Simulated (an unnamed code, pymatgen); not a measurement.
# What does Na₃Be₃P₂ look like in a diffractometer?

Space group R-3m (no. 166), a = 5.0611 Å, c = 18.2124 Å.

```csv
site,atom,x,y,z
6c,P,1/3,2/3,0.9165
6c,Na,0,0,0.9106
3b,Na,2/3,1/3,5/6
9e,Be,1/2,1/2,0
```

The structure is made up (other elements in a known structure type) and was relaxed with DFT (PBE) in that symmetry; it need not be stable.

Give the powder pattern for Cu Kα1 X-rays, λ = 1.54056 Å, 2θ from 5° to 70° (the 25 strongest lines; isotropic B of 0.39 Å² (P), 0.38 Å² (Na) and 0.66 Å² (Be)).

```csv
2θ (°),d (Å),I,hkl
14.579,6.0708,0.7,003
20.828,4.2614,2.3,101
22.494,3.9494,13.7,012
28.238,3.1577,28.4,104
29.401,3.0354,15.0,006
31.920,2.8014,48.1,015
35.443,2.5306,100.0,110
38.510,2.3358,12.4,113
40.277,2.2373,17.6,107
41.466,2.1758,4.5,021
44.825,2.0203,13.8,018
45.918,1.9747,13.9,024
46.693,1.9437,41.1,116
48.434,1.8779,6.5,205
54.716,1.6762,2.7,027
55.664,1.6498,0.4,211
56.406,1.6299,1.2,122
58.338,1.5804,0.4,119
58.402,1.5789,10.4,208
59.311,1.5568,5.6,214
60.999,1.5177,7.5,0 0 12
61.433,1.5080,11.7,125
63.635,1.4610,14.9,300
65.677,1.4205,2.1,303
66.901,1.3974,6.3,217
```

The strongest lines are 110 at 35.44°, 015 at 31.92° and 116 at 46.69°. These are simulated lines (pymatgen; kinematic powder X-ray diffraction, neutral independent atoms without anomalous dispersion, Lorentz-polarisation factor of an unpolarised beam without monochromator). In this Laue class inequivalent planes fall at the same angle; a line is named by one strong member, which may differ between radiations.

Intensity goes as |F|² × multiplicity × Lorentz-polarisation factor, with F = Σ f exp(−B s²) × Σ exp 2πi(hx + ky + lz) over the elements, s = sin θ/λ (f in electrons):

| hkl | s (Å⁻¹) | P: f·T × phase sum | Na: f·T × phase sum | Be: f·T × phase sum | abs F | m | LP | I |
| --- | --- | --- | --- | --- | --- | --- | --- | --- |
| 110 | 0.198 | 10.24 × (6.00) | 8.23 × (9.00) | 2.02 × (-3.00) | 129.4 | 6 | 18.9 | 100.0 |
| 003 | 0.082 | 13.62 × (-0.02) | 10.02 × (-3.69) | 3.29 × (9.00) | 7.6 | 2 | 121.3 | 0.7 |
| 018 | 0.247 | 9.16 × (6.00) | 7.46 × (1.71) | 1.76 × (-3.00) | 62.4 | 6 | 11.2 | 13.8 |

For 110, |F| is 84 % of what all atoms in phase would give; for 003 it is 4 %.

Wall times of the underlying runs (Na3Be3P2), all on 4 threads of Arm Neoverse V1, shared host:

| program | run | level | atoms | k-mesh | cutoff | wall time |
| --- | --- | --- | --- | --- | --- | --- |
| pymatgen | X-ray powder pattern | – | – | – | – | 1.6 s |
| unnamed code | cell relaxation | PBE | 8 | 7×7×7 | 420 eV | 19 s |

[Logs are printed without paths, hosts, clocks, repeated set-up lines and the standing remarks that a program may print on its own settings, such as how far it seeks lower states.]

[A formula made up here can match a known compound.]
